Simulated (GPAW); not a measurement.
**STM contrast on 1T-VSSe monolayer**

The cell holds 3 atoms: 1 Se, 1 V and 1 S. Cell: a = 3.284 Å, b = 3.284 Å, c = 17.036 Å, α = 90.0°, β = 90.0°, γ = 120.0°. Vacuum lies along c.

```
Se V S
1.0
     3.28424    0.00000    0.00000
    -1.64212    2.84423    0.00000
     0.00000    0.00000   17.03630
Se V S
1 1 1
Direct
  0.66667 0.33333 0.41089
  0.00000 0.00000 0.50728
  0.33333 0.66667 0.58911
```

- method: GPAW, PAW setups; slab in vacuum (and 1 further level or step)
- program: GPAW 26.7.0
- settings of one run: mode pw, cutoff 400 eV, PBE, k mesh (12, 12), fermi-dirac smearing, smearing width 0.05 eV, nbands 160, dipole on, probe 4.8 Å, height 3.5 Å, vac 7 Å, STM (-2, -1, 1.5) V, collinear spin, starting moments 0 1 0 μB
- cost: 3 runs, 18 min in all on 1 thread of Arm Neoverse V1, shared host (the runs of this entry)
- notes: The images are of Tersoff-Hamann type: an s-wave tip, no tip-sample forces, heights closer than in a microscope. The relaxation of atoms and cell ran in a fully periodic cell without the dipole layer, so the atoms of this polar layer felt a small spurious field. One magnetic start was tried; another order may lie lower. The layer’s cell and atoms come from the relaxation; spin-orbit coupling and temperature are left out.
- work function, upper and lower face: 5.464 and 4.974 eV
- dipole along the normal: -0.0252 e Å
- corrugation at -2 V: 0.240 Å
- corrugation at -1 V: 0.279 Å
- corrugation at 1.5 V: 0.145 Å

The corrugation at constant current is largest at -1 V, where the tip height varies by 0.28 Å over the cell. Negative sample bias images filled states, positive bias empty ones. The two faces differ by 0.49 eV, the step that the slab's dipole makes (e p/(ε0 A) gives 0.49 eV), so the dipole layer is needed.

[Logs are printed without paths, hosts, clocks, repeated set-up lines and the standing remarks that a program may print on its own settings, such as how far it seeks lower states.]

[Hosts, paths, dates, database ids (printed as entryN), source tags and the programs' standing remarks are cut or masked in the printed files.]
